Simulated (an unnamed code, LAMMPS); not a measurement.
# Which site? a vacancy of Hg in amorphous Cd12Hg24S36 (72 atoms), part 2 of 4

At which site of amorphous Cd12Hg24S36 (72 atoms) does a vacancy of Hg cost least, and what about the site decides it?

unnamed code; Kohn-Sham DFT, PBE, PAW (set soft_2), plane waves.

The cell: 12 Cd, 24 Hg and 36 S. The quench rate of 300 K/ps is many orders above laboratory rates. The network of bonds at the start is that of the classical potential that made the cell. The Brillouin zone is sampled at Γ only, in a cell whose shortest periodic width is 12 Å. No spin–orbit coupling is included.

So far. Step 2 (Single point at the start): The r.m.s. force at the start is 0.38 eV/Å. Step 3 (Relaxation): The relaxation converged after 40 steps, 18.2 eV below its start, with a largest force component of 0.032 eV/Å.

## Step 4: Single point at the relaxed geometry

One more single point at the end of the walk gives the fuller output and checks the residual forces.

Contents of input.yaml:

```yaml
crystal:
  lattice:
    - [12.3485, 0.0, 0.0]
    - [0.0, 12.3485, 0.0]
    - [0.0, 0.0, 12.3485]
  atoms:
    - { symbol: Cd, position: [0.27348, 0.76657, 0.17655] }
    - { symbol: Cd, position: [0.11109, 0.16084, 0.87541] }
    - { symbol: Cd, position: [0.75397, 0.46698, 0.18667] }
    - { symbol: Cd, position: [0.66879, 0.60168, 0.69082] }
    - { symbol: Cd, position: [0.07645, 0.85354, 0.80684] }
    - { symbol: Cd, position: [0.06267, 0.7666, 0.33895] }
    [... 60 atom lines left out ...]
    - { symbol: S, position: [0.26514, 0.18321, 0.75542] }
    - { symbol: S, position: [0.78184, 0.72025, 0.18324] }
    - { symbol: S, position: [0.38744, 0.95264, 0.64548] }
    - { symbol: S, position: [0.93487, 0.47689, 0.09448] }
    - { symbol: S, position: [0.34979, 0.28101, 0.49587] }
    - { symbol: S, position: [0.13165, 0.31549, 0.28179] }
kpoints:
  mp_grid: { grid: [1, 1, 1] }
hamiltonian:
  xc: pbe
scf:
  occupations: { method: gaussian, width: 0.05 }
output:
  forces: true
  stress: true
  populations: intrinsic
  dos:
    method: { smearing: { sigma: 0.15 } }
    de: 0.1
    projected: { site_lists: { Cd: [Cd], Hg: [Hg], S: [S] } }
  eigenvalues: true
  write_density: true
  write_potential: true
  volumetric_format: npy
  elf: true
```

Run with:

```sh
> dft run input.yaml --threads 4 --pin off --max-ram 8192MiB --backend cpu --events-out ev --progress --plain --runs-dir out
```

Numbers of over 12 decimals in the logs are rounded to 6 here.

The log of the run:

```text
[...]
Crystal: 72 atoms, lattice volume = 1882.967 Å³
Basis set: ecut = 420 eV, 36785 PW (Γ), exchange–correlation on 180×180×180 points (8 copies of the dense FFT grid, shifted against one another)
Bands: 562, of which v1, the nominal top of the filled ones, is band 468 counted from 1 (467 counted from 0)
Symmetry: 1 space group operations
[...]
k-points: 1
[...]
SCF iter   1: F=—  HF=-463059.366406 eV  |F-HF|=—  |Δ(HF+E_count)|=         —  Δρ=2.21e-3  dr2=2.55e-1  ethr=1.77e-3  ⟨swp⟩=6.0  Hψ=2222  notcnv=0  defer=17
[...]
SCF iter   9: F=-463059.330247 eV  HF=-463059.330247 eV  |F-HF|=9.49e-9  |Δ(HF+E_count)|=   3.20e-7  Δρ=1.31e-6  dr2=8.00e-8  ethr=1.07e-11  ⟨swp⟩=15.0  Hψ=4061  notcnv=0
SCF 1 converged in 9 iterations: F = -463059.330247 eV  dr2 = 8.00e-8
[...]
SCF converged after 9 iterations
Free energy (F): -463059.330247 eV
[...]
Internal energy: -463059.330247 eV  (E = F + TS)
E sigma→0 (E₀):  -463059.330247 eV
Fermi energy:    8.165234 eV
[...]
--- Forces (eV/Å), atoms counted from 1 ---
  atom   1  Cd    -0.00916347    -0.01428317    -0.01125744
  atom   2  Cd    -0.00789700    -0.00044823    -0.00424486
  atom   3  Cd     0.00572594     0.01236416     0.00495482
  atom   4  Cd    -0.01360293    -0.00636112     0.00410958
  atom   5  Cd    -0.01306386     0.00892149     0.01322378
  atom   6  Cd    -0.00008290    -0.00918796    -0.00012341
  atom   7  Cd    -0.00074694    -0.00155684     0.00727605
  atom   8  Cd     0.00900723    -0.01539740    -0.00265303
  atom   9  Cd    -0.00773840    -0.00322143    -0.00555748
  atom  10  Cd    -0.00601309     0.00000693    -0.00595457
  atom  11  Cd     0.00044792     0.01373226    -0.01754443
  atom  12  Cd    -0.00605251     0.00621917    -0.00133057
  atom  13  Hg     0.01317438     0.00692959     0.01285641
  atom  14  Hg     0.00493045     0.00157207     0.00012949
[...]
atom  71  S     -0.00541722     0.00547236    -0.00423783
  atom  72  S      0.00030284    -0.00539106     0.00236840
  max |Σ_I F_I| component: 1.42e-5 eV/Å
--- Stress (GPa, compression-positive) ---
        1.714045       0.183706      -0.066923
        0.183706       1.903495      -0.182628
       -0.066923      -0.182628       1.985214
  P = ⅓ Tr σ = 1.8676 GPa (18.676 kbar)
--- Band table (eV) ---
[...]
--- intrinsic populations: 72 sites ---
  site symbol       q [e]
     0     Cd     18.9317
     1     Cd     18.8745
     2     Cd     18.7963
[...]
71      S      6.8588
  spilling = -0.000000 (of n_electrons = 936.000000)
```

It took 51 s on 4 threads of Arm Neoverse V1, shared host; peak memory 3 GiB.

Numbers from this run:

* free energy: -463059.3302 eV
* free energy per atom: -6431.3796 eV/atom
* SCF cycles: 9
* pressure: 1.868 GPa
* r.m.s. force component: 0.00959 eV/Å
* longest force: 0.03611 eV/Å
* Fermi energy: 8.165 eV
* gap (highest filled to lowest empty level): 1.133 eV

Intrinsic-atomic-orbital charges by element:

```csv
element,coordination,atoms,mean charge (e),spread,least,most
Cd,all,12,1.10,0.164,0.636,1.22
Hg,all,24,0.815,0.274,0.132,1.01
S,all,36,-0.911,0.227,-1.23,-0.479
```

States in the cell by windows of 1 eV, zero at the Fermi level; the larger projections on atomic orbitals stand beside the total:

```csv
from (eV),to (eV),total,Hg d,S p,Cd d,Hg s,S s
-18,-16,0.0,0.0,0.0,0.0,0.0,0.0
-16,-15,11.0,0.1,1.0,0.1,0.2,9.3
-15,-14,1.6,0.1,0.1,0.0,0.1,1.3
-14,-13,30.5,2.1,0.4,0.6,2.2,24.3
-13,-12,17.2,0.6,0.2,0.6,0.4,14.9
-12,-11,11.7,0.4,1.2,0.5,0.2,9.2
-11,-10,0.0,0.0,0.0,0.0,0.0,0.0
-10,-9,12.9,0.5,0.6,11.5,0.1,0.1
-9,-8,122.8,15.4,5.7,98.8,0.9,1.5
-8,-7,128.1,112.3,8.3,3.9,1.1,1.7
-7,-6,94.1,86.1,4.0,0.8,1.4,1.1
-6,-5,38.6,9.9,16.4,0.6,7.8,1.5
-5,-4,36.0,3.7,20.6,0.6,6.5,1.5
-4,-3,41.4,2.2,31.5,0.5,3.4,1.0
-3,-2,49.4,2.3,40.5,0.6,2.5,0.6
-2,-1,44.8,1.9,37.1,0.6,2.3,0.3
-1,0,7.9,0.3,6.0,0.1,0.5,0.1
0,1,9.5,0.2,3.7,0.0,2.7,0.6
1,2,36.9,0.7,14.4,0.1,8.1,1.5
2,3,35.0,0.4,10.8,0.1,4.3,0.6
3,4,32.7,0.1,4.2,0.0,1.3,0.2
4,5,33.5,0.1,2.0,0.0,0.5,0.1
```

The stored curve holds about 648 of the 936 electrons; the rest, give or take the few that broadening carries across the Fermi level, lie in deeper levels below its range.

The levels nearest the highest filled one (over half full), pooled over k-points and spins:

```csv
level less the highest filled one (eV),occupation
-0.536,2
-0.470,2
-0.410,2
-0.369,2
-0.311,2
0,2
1.13,0
1.31,0
1.42,0
1.50,0
1.51,0
1.62,0
```

Electrostatic potential energy in the ac plane at fractional y = 0.818, with atoms of Cd and Hg and S within 0.2 Å of it. With pseudopotentials it is smooth inside the atoms' cores, unlike the true potential.

Values in eV, 13 rows by 16 columns, each cell a mean:
```
-18   9  12  12  12  11  11  10  10  11  11   5  -7  -3   1 -24
  0  -4   6  11  12  11   8  -3   2  11  11  -1 -21 -16   6   6
 -9 -18  -3   6   8  10  -4 -31 -23   6   0   0   0   3  10   9
  5   1   5  -8  -1  10   6 -10  -3   3 -25 -22   8  12  12  11
 11  11  11   9  10  11   9   7  10  10  -2   1  11  12  12  12
  8  12  12  12  12   9  -5 -13   1  11  12  12  12  12  -1  -8
  1  11  12  12  11   9  -5 -13   1   8  11  11  10   8 -19 -26
  4   3   9  10   6   9   9   8   6  -7   4   1 -21 -14   4   2
 -9 -13   5  10   8  10   9  -2  -2   6   9  -5 -31 -24   7   8
  5   4   9   8   4   7   1 -30 -30   2  11   9   3   6  11  11
 11  11  10  -1 -14  -2   6 -10 -10   8  10   7   8  11  12  12
 11  12  11   6   0   6   9   4   4   9 -10 -24  -3  11  12  11
 -6  11  12  12  11  11   9   2   2   9  -4 -17   2  11   7 -13
```
Columns run along a (12.3 Å; values clipped at the 3rd and 97th percentile), rows up along c (12.3 Å). Atoms in or near the plane, at fractional coordinates: Cd at (0.79, 0.89), Hg at (0.79, 0.36), Hg at (0.49, 0.25), S at (0.94, 0.50), S at (0.98, 0.98), S at (0.67, 0.72), S at (0.70, 0.08).

Valence density in the ac plane at fractional y = 0.818, with atoms of Cd and Hg and S within 0.2 Å of it. It is the smooth field of the valence electrons, not physical close to the nuclei.

Values in e/Å³, 13 rows by 16 columns, each cell a mean:
```
 1  0  0  0  0  0  0  0  0  0  0  0  3  2  1  1
 1  1  0  0  0  0  0  1  1  0  0  1 12  7  0  0
 2  7  1  0  0  0  1  8  4  0  1  1  1  0  0  0
 0  1  0  1  1  0  0  2  1  1  1  1  0  0  0  0
 0  0  0  0  0  0  0  0  0  0  1  0  0  0  0  0
 0  0  0  0  0  0  2  5  1  0  0  0  0  0  1  1
 1  0  0  0  0  0  2  5  1  0  0  0  0  0  1  1
 0  0  0  0  0  0  0  0  0  1  0  1  5  3  0  0
 2  3  0  0  0  0  0  1  1  0  0  1  9  5  0  0
 0  0  0  0  0  0  1  8  7  0  0  0  0  0  0  0
 0  0  0  1  3  1  0  2  2  0  0  0  0  0  0  0
 0  0  0  0  1  0  0  0  0  0  1  1  1  0  0  0
 1  0  0  0  0  0  0  0  0  0  1  1  0  0  0  1
```
Columns run along a (12.3 Å), rows up along c (12.3 Å). Atoms in or near the plane, at fractional coordinates: Cd at (0.79, 0.89), Hg at (0.79, 0.36), Hg at (0.49, 0.25), S at (0.94, 0.50), S at (0.98, 0.98), S at (0.67, 0.72), S at (0.70, 0.08).

Between filled and empty levels lie 1.13 eV (at Γ alone); a semilocal functional tends to put such gaps too low. In a disordered cell it changes from sample to sample, and tail or defect levels can set it. Mean intrinsic-atomic-orbital charges: Cd +1.10, Hg +0.81, S -0.91 e. The largest share in the top eV of filled states is S p (85 % of the projected weight), and in the lowest eV of empty states S p (48 % of the projected weight).

## Step 5: Vacancy of Hg, site Hg23

The site has no bonded neighbour; the nearest atom is S at 2.99 Å. The change is made in the relaxed cell and the atoms are relaxed again.

Contents of input.yaml:

```yaml
crystal:
  lattice:
    - [12.3485, 0.0, 0.0]
    - [0.0, 12.3485, 0.0]
    - [0.0, 0.0, 12.3485]
  atoms:
    [... atom lines 1 to 19 left out ...]
    - { symbol: Hg, position: [0.47713, 0.84508, 0.79319] }
    - { symbol: Hg, position: [0.87816, 0.28594, 0.45477] }
    - { symbol: Hg, position: [0.48134, 0.51556, 0.38015] }
    - { symbol: Hg, position: [0.45776, 0.43058, 0.09793] }
    - { symbol: Hg, position: [0.81063, 0.12672, 0.20697] }
    - { symbol: Hg, position: [0.53186, 0.17533, 0.11401] }
    - { symbol: Hg, position: [0.79097, 0.82283, 0.36282] }
    [... atom lines 27 to 71 left out ...]
kpoints:
  mp_grid: { grid: [1, 1, 1] }
hamiltonian:
  xc: pbe
scf:
  occupations: { method: gaussian, width: 0.05 }
output:
  forces: true
  eigenvalues: true
relax:
  f_tol: 0.05
  max_steps: 90
```

The log of the run:

```text
[...]
Crystal: 71 atoms, lattice volume = 1882.967 Å³
Basis set: ecut = 420 eV, 36785 PW (Γ), exchange–correlation on 180×180×180 points (8 copies of the dense FFT grid, shifted against one another)
Bands: 550, of which v1, the nominal top of the filled ones, is band 458 counted from 1 (457 counted from 0)
Symmetry: 1 space group operations
[...]
k-points: 1
[...]
SCF iter   1: F=—  HF=-449246.089927 eV  |F-HF|=—  |Δ(HF+E_count)|=         —  Δρ=2.17e-3  dr2=2.57e-1  ethr=1.77e-3  ⟨swp⟩=6.0  Hψ=2165  notcnv=0  defer=19
[...]
SCF iter   5: F=—  HF=-449246.054134 eV  |F-HF|=—  |Δ(HF+E_count)|=   1.97e-4  Δρ=5.71e-5  dr2=1.33e-4  ethr=8.77e-8  ⟨swp⟩=2.0  Hψ=856  notcnv=0  defer=83
SCF iter   6: F=-449246.054197 eV  HF=-449246.054189 eV  |F-HF|=8.09e-6  |Δ(HF+E_count)|=   5.45e-5  Δρ=2.04e-5  dr2=1.94e-5  ethr=6.82e-9  ⟨swp⟩=9.0  Hψ=2334  notcnv=0
SCF 1 converged in 6 iterations: F = -449246.054197 eV  dr2 = 1.94e-5
[...]
relax step   1: F+E_penalty+E_count = -449246.05419682 eV  Δ(F+E_penalty+E_count) = +0.000e0 eV  max|allowed force component| = 3.719e-1 eV/Å  Δτ_max = 0.0000 Å  (6 SCF iters, dr2 threshold 6.25e-5 eV, accepted)
[...]
relax step   2: F+E_penalty+E_count = -449246.16735433 eV  Δ(F+E_penalty+E_count) = -1.132e-1 eV  max|allowed force component| = 1.426e-1 eV/Å  Δτ_max = 0.1912 Å  (7 SCF iters, dr2 threshold 8.64e-6 eV, accepted)
[...]
relax step   3: F+E_penalty+E_count = -449246.20491305 eV  Δ(F+E_penalty+E_count) = -3.756e-2 eV  max|allowed force component| = 7.944e-2 eV/Å  Δτ_max = 0.0993 Å  (8 SCF iters, accepted)
relax step   4: F+E_penalty+E_count = -449246.20619153 eV  Δ(F+E_penalty+E_count) = -1.278e-3 eV  max|allowed force component| = 1.857e-1 eV/Å  Δτ_max = 0.2000 Å  (9 SCF iters, accepted)
relax step   5: F+E_penalty+E_count = -449246.23919632 eV  Δ(F+E_penalty+E_count) = -3.300e-2 eV  max|allowed force component| = 8.744e-2 eV/Å  Δτ_max = 0.1240 Å  (5 SCF iters, dr2 threshold 1.07e-5 eV, accepted)
relax step   6: F+E_penalty+E_count = -449246.21442047 eV  Δ(F+E_penalty+E_count) = +2.478e-2 eV  max|allowed force component| = 1.356e-1 eV/Å  Δτ_max = 0.2000 Å  (9 SCF iters, rejected (line search))
[...]
relax step   7: F+E_penalty+E_count = -449246.24980679 eV  Δ(F+E_penalty+E_count) = -1.061e-2 eV  max|allowed force component| = 3.857e-2 eV/Å  Δτ_max = 0.0673 Å  (9 SCF iters, accepted)
SCF converged after 9 iterations
Free energy (F): -449246.249807 eV
[...]
Internal energy: -449246.249807 eV  (E = F + TS)
E sigma→0 (E₀):  -449246.249807 eV
Fermi energy:    7.857100 eV
[...]
Σ components = -449246.249807   (vs F -449246.249807, Δ=0.00e0)
--- Forces (eV/Å), atoms counted from 1 ---
  atom   1  Cd     0.01521430     0.00291834    -0.01191819
  atom   2  Cd     0.00862547     0.00485860    -0.01488069
  atom   3  Cd     0.00238660    -0.00427244     0.00620004
  atom   4  Cd     0.00914943    -0.01255726     0.01319012
[...]
atom  71  S      0.01431917    -0.01074359     0.00540341
  max |Σ_I F_I| component: 7.69e-5 eV/Å
--- Band table (eV) ---
[...]
--- Relaxed structure (7 steps of the walk, 6 accepted, 0 SCFs on fresh bases) ---
  F+E_penalty+E_count = -449246.24980679 eV   max|allowed force component| = 3.857e-2 eV/Å
  atoms:
    - { symbol: Cd, position: [0.273155, 0.765429, 0.174182] }
    - { symbol: Cd, position: [0.113374, 0.158593, 0.870366] }
    - { symbol: Cd, position: [0.753317, 0.464543, 0.198806] }
    - { symbol: Cd, position: [0.658079, 0.601407, 0.705159] }
[...]
- { symbol: S, position: [0.131142, 0.315817, 0.275713] }
```

Wall time 4.2 min (4 threads); peak memory 2.9 GiB.

The relaxation converged after 7 steps, 0.196 eV below its start, with a largest force component of 0.039 eV/Å.

The surroundings of the place of the removed atom, after relaxation: 10 atoms, nearest first, with positions taken from that point. Atoms keep their numbers of the cell before the removal, where the removed atom was number 23.

```csv
atom,x,y,z,distance (Å),bonds
S53,0.96,-0.89,2.19,2.55,2
Cd6,1.46,2.24,-0.24,2.68,2
S55,-2.29,-1.71,0.43,2.89,3
Cd10,0.82,1.47,-2.77,3.24,4
Cd3,-2.25,-1.13,-2.12,3.29,5
S70,-0.02,-1.02,-3.24,3.39,3
S46,0.03,3.17,1.69,3.59,3
Hg21,-0.67,-3.42,1.10,3.66,3
S68,-1.90,2.07,-2.34,3.66,4
Hg27,-1.78,3.35,-0.14,3.79,4
```

The column of bonds counts only the pairs S-S within 2.37 Å, S-Hg within 2.88 Å, S-Cd within 3.27 Å; other neighbours, such as metal atoms beside each other in a compound, aren't counted, and periodic images can show an atom twice.

The largest move is 0.52 Å, by S53.

## Step 6: Vacancy of Hg, site Hg22

The site has 4 bonded neighbours (S4) at 2.62 Å on average. 

Input and log are left out; they have the form of those shown for this kind of step.

It took 12 min on 4 threads of Arm Neoverse V1, shared host; peak memory 3 GiB; 46 min of CPU time.

The relaxation converged after 21 steps, 2.40 eV below its start, with a largest force component of 0.029 eV/Å.

(Continued in part 3 of 4.)

[Logs are printed without paths, hosts, clocks, repeated set-up lines and the standing remarks that a program may print on its own settings, such as how far it seeks lower states.]

[Hosts, paths, dates, database ids (printed as entryN), source tags and the programs' standing remarks are cut or masked in the printed files.]
